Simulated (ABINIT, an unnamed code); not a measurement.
# LiBeH3 (Pm-3m): elastic constants by linear response, part 2 of 3

Wanted: the second derivatives of the energy of LiBeH3 (Pm-3m) by strain, field and displacement.

ABINIT 10.8.3; DFT LDA, scalar-relativistic, plane waves, PseudoDojo norm-conserving pseudopotentials.

So far. Step 5 (Zone-centre response): The acoustic modes at Γ come out as far as 0.5 cm⁻¹ from zero, where they should vanish, a small numerical error; the Born charges miss their sum rule by 0.032 e, which is fair. The relaxed cell has a = 3.121 Å (conventional setting).

The structure was built from a prototype and need not be the compound's stable phase.

### Step 6. Zone-centre analysis

anaddb reads the merged derivatives, imposes the acoustic sum rule and charge neutrality, and adds the LO-TO term along chosen directions. Relaxed-ion constants follow from the clamped ones, the internal strain and the force constants.

anaddb.abi reads:

```
ddb_filepath "gamma_DDB"
output_file "anaddb.abo"
outdata_prefix "anaddb"
asr 1
chneut 1
enunit 2
eivec 1
nph1l 1
qph1l 0.0 0.0 0.0 1.0
dieflag 3
nph2l 3
qph2l 
    1.0 0.0 0.0 0.0
    0.0 0.0 1.0 0.0
    1.0 1.0 1.0 0.0
elaflag 3
instrflag 1
```

mrgddb.in reads:

```
gamma_DDB
merged
2
dfpt_gammao_DS2_DDB
gso_DDB
```

Launch:

```console
$ mrgddb < mrgddb.in > mrgddb.log
$ OMP_NUM_THREADS=1 anaddb anaddb.abi > anaddb.log
```

anaddb.abo, the main output file:

```text
[banners, grids, parts of the stress and lines that vanish by symmetry left out]
-outvars_anaddb: echo values of input variables ----------------------

 Flags :
[...]
Dielectric Tensor and Effective Charges
[...]
Effective charge tensors after
[...]
Phonon wavevector (reduced coordinates) :  0.00000  0.00000  0.00000
 Phonon energies in Hartree :
[...]
Phonon energies in meV     :
-  0.000000E+00  0.000000E+00  0.000000E+00  1.472051E+01  1.472051E+01
-  1.472051E+01  7.276286E+01  7.276286E+01  7.276286E+01  1.006067E+02
-  1.006067E+02  1.006067E+02  1.795437E+02  1.795437E+02  1.795437E+02
 Phonon frequencies in cm-1    :
-  0.000000E+00  0.000000E+00  0.000000E+00  1.187289E+02  1.187289E+02
-  1.187289E+02  5.868720E+02  5.868720E+02  5.868720E+02  8.114479E+02
-  8.114479E+02  8.114479E+02  1.448118E+03  1.448118E+03  1.448118E+03
 Phonon frequencies in Thz     :
-  0.000000E+00  0.000000E+00  0.000000E+00  3.559402E+00  3.559402E+00
-  3.559402E+00  1.759398E+01  1.759398E+01  1.759398E+01  2.432659E+01
-  2.432659E+01  2.432659E+01  4.341347E+01  4.341347E+01  4.341347E+01
 Phonon energies in Kelvin  :
-  0.000000E+00  0.000000E+00  0.000000E+00  1.708244E+02  1.708244E+02
-  1.708244E+02  8.443779E+02  8.443779E+02  8.443779E+02  1.167492E+03
-  1.167492E+03  1.167492E+03  2.083518E+03  2.083518E+03  2.083518E+03
[...]
-  1  0.00000000E+00  5.56648072E-07 -5.37658453E-03
-     0.00000000E+00  0.00000000E+00  0.00000000E+00
-  2  0.00000000E+00  5.56647441E-07 -5.37657844E-03
-     0.00000000E+00  0.00000000E+00  0.00000000E+00
-  3  0.00000000E+00  5.56647237E-07 -5.37657739E-03
-     0.00000000E+00  0.00000000E+00  0.00000000E+00
-  4  0.00000000E+00  5.56647333E-07 -5.37657647E-03
-     0.00000000E+00  0.00000000E+00  0.00000000E+00
-  5  0.00000000E+00  5.56647237E-07 -5.37657647E-03
-     0.00000000E+00  0.00000000E+00  0.00000000E+00
[...]
-  1  5.45937091E-07 -5.37658451E-03 -5.56630508E-07
-     0.00000000E+00  0.00000000E+00  0.00000000E+00
-  2  5.45936473E-07 -5.37657842E-03 -5.56629878E-07
-     0.00000000E+00  0.00000000E+00  0.00000000E+00
-  3  5.45936272E-07 -5.37657644E-03 -5.56629769E-07
-     0.00000000E+00  0.00000000E+00  0.00000000E+00
-  4  5.45936272E-07 -5.37657737E-03 -5.56629673E-07
-     0.00000000E+00  0.00000000E+00  0.00000000E+00
-  5  5.45936366E-07 -5.37657644E-03 -5.56629673E-07
-     0.00000000E+00  0.00000000E+00  0.00000000E+00
[...]
-  1  5.37658453E-03  5.45919183E-07  0.00000000E+00
-     0.00000000E+00  0.00000000E+00  0.00000000E+00
-  2  5.37657844E-03  5.45918565E-07  0.00000000E+00
-     0.00000000E+00  0.00000000E+00  0.00000000E+00
-  3  5.37657647E-03  5.45918364E-07  0.00000000E+00
-     0.00000000E+00  0.00000000E+00  0.00000000E+00
-  4  5.37657647E-03  5.45918458E-07  0.00000000E+00
-     0.00000000E+00  0.00000000E+00  0.00000000E+00
[...]
-  5 -2.09803267E-02  2.10090738E-06  0.00000000E+00
-     0.00000000E+00  0.00000000E+00  0.00000000E+00
[...]
-     1          0.000000     0.000000    -0.000001     0.000001
-     2          0.000000    -0.000001    -0.000000     0.000001
[...]
-   1     Real    0.0000E+00  0.0000E+00  0.0000E+00  0.0000E+00  0.0000E+00  0.0000E+00  0.0000E+00
[...]
-   2     Real    0.0000E+00  0.0000E+00  0.0000E+00  0.0000E+00  0.0000E+00  0.0000E+00  0.0000E+00
[...]
-   3     Real    0.0000E+00  0.0000E+00  0.0000E+00  0.0000E+00  0.0000E+00  0.0000E+00  0.0000E+00
[...]
-   4     Real    5.3888E-14  1.4609E-11  3.4149E-04 -8.8728E-13 -4.2898E-09  7.0633E-08  3.4149E-04
[...]
-   5     Real    4.4810E-12  3.4149E-04  1.4610E-11 -3.9118E-08  8.0911E-12 -7.0633E-08  3.4149E-04
[...]
-   6     Real    3.4149E-04  4.4812E-12  5.3685E-14  3.9119E-08  4.2817E-09  4.9048E-13  3.4149E-04
[...]
-   7     Real    1.0308E-13  1.7745E-12  1.6217E-03 -4.2768E-13 -1.2929E-08  5.3645E-08  1.6217E-03
[...]
-   8     Real    8.2867E-11  1.6217E-03  1.7743E-12  3.6659E-07 -1.2126E-11 -5.3642E-08  1.6217E-03
[...]
-   9     Real    1.6217E-03  8.2867E-11  1.0327E-13 -3.6659E-07  1.2941E-08 -2.9253E-12  1.6217E-03
[...]
-  10     Real    0.0000E+00  0.0000E+00  0.0000E+00  0.0000E+00  0.0000E+00  0.0000E+00  0.0000E+00
[...]
-  11     Real    0.0000E+00  0.0000E+00  0.0000E+00  0.0000E+00  0.0000E+00  0.0000E+00  0.0000E+00
[...]
-  12     Real    0.0000E+00  0.0000E+00  0.0000E+00  0.0000E+00  0.0000E+00  0.0000E+00  0.0000E+00
[...]
-  13     Real    0.0000E+00  0.0000E+00  9.9790E-04  0.0000E+00  0.0000E+00  0.0000E+00  9.9790E-04
[...]
-  14     Real    8.8296E-11  9.9790E-04  0.0000E+00 -2.9683E-07  0.0000E+00  0.0000E+00  9.9790E-04
[...]
-  15     Real    9.9790E-04  8.8296E-11  0.0000E+00  2.9683E-07  0.0000E+00  0.0000E+00  9.9790E-04
[...]
Phonon at Gamma, with non-analyticity in the
[...]
Phonon energies in Hartree :
[...]
Phonon energies in meV     :
[...]
Phonon frequencies in cm-1    :
[...]
Phonon frequencies in Thz     :
[...]
Phonon energies in Kelvin  :
[...]
-  3.384373E+02  8.443779E+02  8.443779E+02  1.167492E+03  1.167492E+03
-  1.167492E+03  1.400989E+03  2.083518E+03  2.083518E+03  2.411153E+03
[...]
-  1  0.00000000E+00 -8.00158733E-07  5.37658450E-03
-     0.00000000E+00  0.00000000E+00  0.00000000E+00
-  2  0.00000000E+00 -8.00157827E-07  5.37657841E-03
-     0.00000000E+00  0.00000000E+00  0.00000000E+00
-  3  0.00000000E+00 -8.00157533E-07  5.37657736E-03
-     0.00000000E+00  0.00000000E+00  0.00000000E+00
-  4  0.00000000E+00 -8.00157671E-07  5.37657644E-03
-     0.00000000E+00  0.00000000E+00  0.00000000E+00
-  5  0.00000000E+00 -8.00157533E-07  5.37657644E-03
-     0.00000000E+00  0.00000000E+00  0.00000000E+00
[...]
Phonon at Gamma, with non-analyticity in the
[...]
Phonon energies in Hartree :
[...]
Phonon energies in meV     :
-  0.000000E+00  0.000000E+00  0.000000E+00  1.472051E+01  1.472051E+01
-  2.916427E+01  7.276286E+01  7.276286E+01  1.006067E+02  1.006067E+02
-  1.006067E+02  1.207279E+02  1.795437E+02  1.795437E+02  2.077771E+02
 Phonon frequencies in cm-1    :
-  0.000000E+00  0.000000E+00  0.000000E+00  1.187289E+02  1.187289E+02
[...]
Phonon frequencies in Thz     :
[...]
Phonon energies in Kelvin  :
[...]
Phonon at Gamma, with non-analyticity in the
[...]
Phonon energies in Hartree :
[...]
Phonon energies in meV     :
[...]
Phonon frequencies in cm-1    :
[...]
Phonon frequencies in Thz     :
[...]
Phonon energies in Kelvin  :
[...]
-  3.384373E+02  8.443779E+02  8.443779E+02  1.167492E+03  1.167492E+03
-  1.167492E+03  1.400989E+03  2.083518E+03  2.083518E+03  2.411153E+03
[...]
-  4  5.60404555E-03  1.18228343E-02 -1.62400449E-03
-     0.00000000E+00  0.00000000E+00  0.00000000E+00
-  5 -1.66469896E-02 -3.98004106E-03 -1.62400449E-03
-     0.00000000E+00  0.00000000E+00  0.00000000E+00
[...]
Direction                     Dielectric constant
[...]
Elastic Tensor (clamped ion) (unit:10^2GP):
[...]
Elastic Tensor (relaxed ion) (unit:10^2GP):
[...]
0.0000000   0.0000000  -0.0000000  -0.0000000   1.5740034  -0.0000000
  -0.0000000  -0.0000000   0.0000000  -0.0000000  -0.0000000   1.5740033
-
```

Read from the output:

| Item | Value |
| --- | --- |
| mean static dielectric constant | 93.18 |
| highest mode moved by the LO-TO term | 1676 cm⁻¹ |

No LO-TO term; unit eigenvectors of the mass-weighted matrix, from anaddb's displacements. The modes at Γ (shares of kinetic energy by element, %):

```csv
mode,frequency (cm⁻¹),symmetry,Li %,Be %,H %
1,0.0,acoustic,37,47,16
2,0.0,acoustic,37,47,16
3,0.0,acoustic,37,47,16
4,118.7,T1u,62,21,17
5,118.7,T1u,62,21,17
6,118.7,T1u,62,21,17
7,586.9,T1u,1,31,68
8,586.9,T1u,1,31,68
9,586.9,T1u,1,31,68
10,811.4,T2u,0,0,100
11,811.4,T2u,0,0,100
12,811.4,T2u,0,0,100
13,1448.1,T1u,0,1,99
14,1448.1,T1u,0,1,99
15,1448.1,T1u,0,1,99
```

Displacements in mode 4 (118.7 cm⁻¹), the largest set to 1:
```
Li1  0.00  0.00 -1.00
Be2  0.00  0.00  0.51
H3   0.00  0.00  0.67
H4   0.00  0.00  0.83
H5   0.00  0.00  0.83
```

Displacements in mode 13 (1448.1 cm⁻¹), the largest set to 1:
```
Li1  0.00  0.00  0.00
Be2  0.00  0.00  0.03
H3   0.00  0.00 -1.00
H4   0.00  0.00  0.34
H5   0.00  0.00  0.34
```

Trace of the oscillator strength, degenerate modes summed. Infrared lines, with heights relative to the strongest:

```csv
position (cm⁻¹),lines merged,"IR intensity, relative"
119,3,21
587,3,100
811,3,0.0
1448,3,62
```

Static dielectric tensor (ions relaxed, fixed cell):

```
93.18  0.00  0.00
 0.00 93.18  0.00
 0.00  0.00 93.18
```

C, clamped ions (GPa):

```
128.0  43.0  43.0   0.0   0.0   0.0
 43.0 128.0  43.0   0.0   0.0   0.0
 43.0  43.0 128.0   0.0   0.0   0.0
  0.0   0.0   0.0  63.5   0.0   0.0
  0.0   0.0   0.0   0.0  63.5   0.0
  0.0   0.0   0.0   0.0   0.0  63.5
```

C, relaxed ions (GPa):

```
128.0  43.0  43.0   0.0   0.0   0.0
 43.0 128.0  43.0   0.0   0.0   0.0
 43.0  43.0 128.0   0.0   0.0   0.0
  0.0   0.0   0.0  63.5   0.0   0.0
  0.0   0.0   0.0   0.0  63.5   0.0
  0.0   0.0   0.0   0.0   0.0  63.5
```

The rule moves no optical mode by more than 0.1 cm⁻¹.

(Continued in part 3 of 3.)

[Host names and launcher messages were left out of these logs when they were recorded.]

[Logs are printed without paths, hosts, clocks, repeated set-up lines and the standing remarks that a program may print on its own settings, such as how far it seeks lower states.]

[Hosts, paths, dates, database ids (printed as entryN), source tags and the programs' standing remarks are cut or masked in the printed files.]
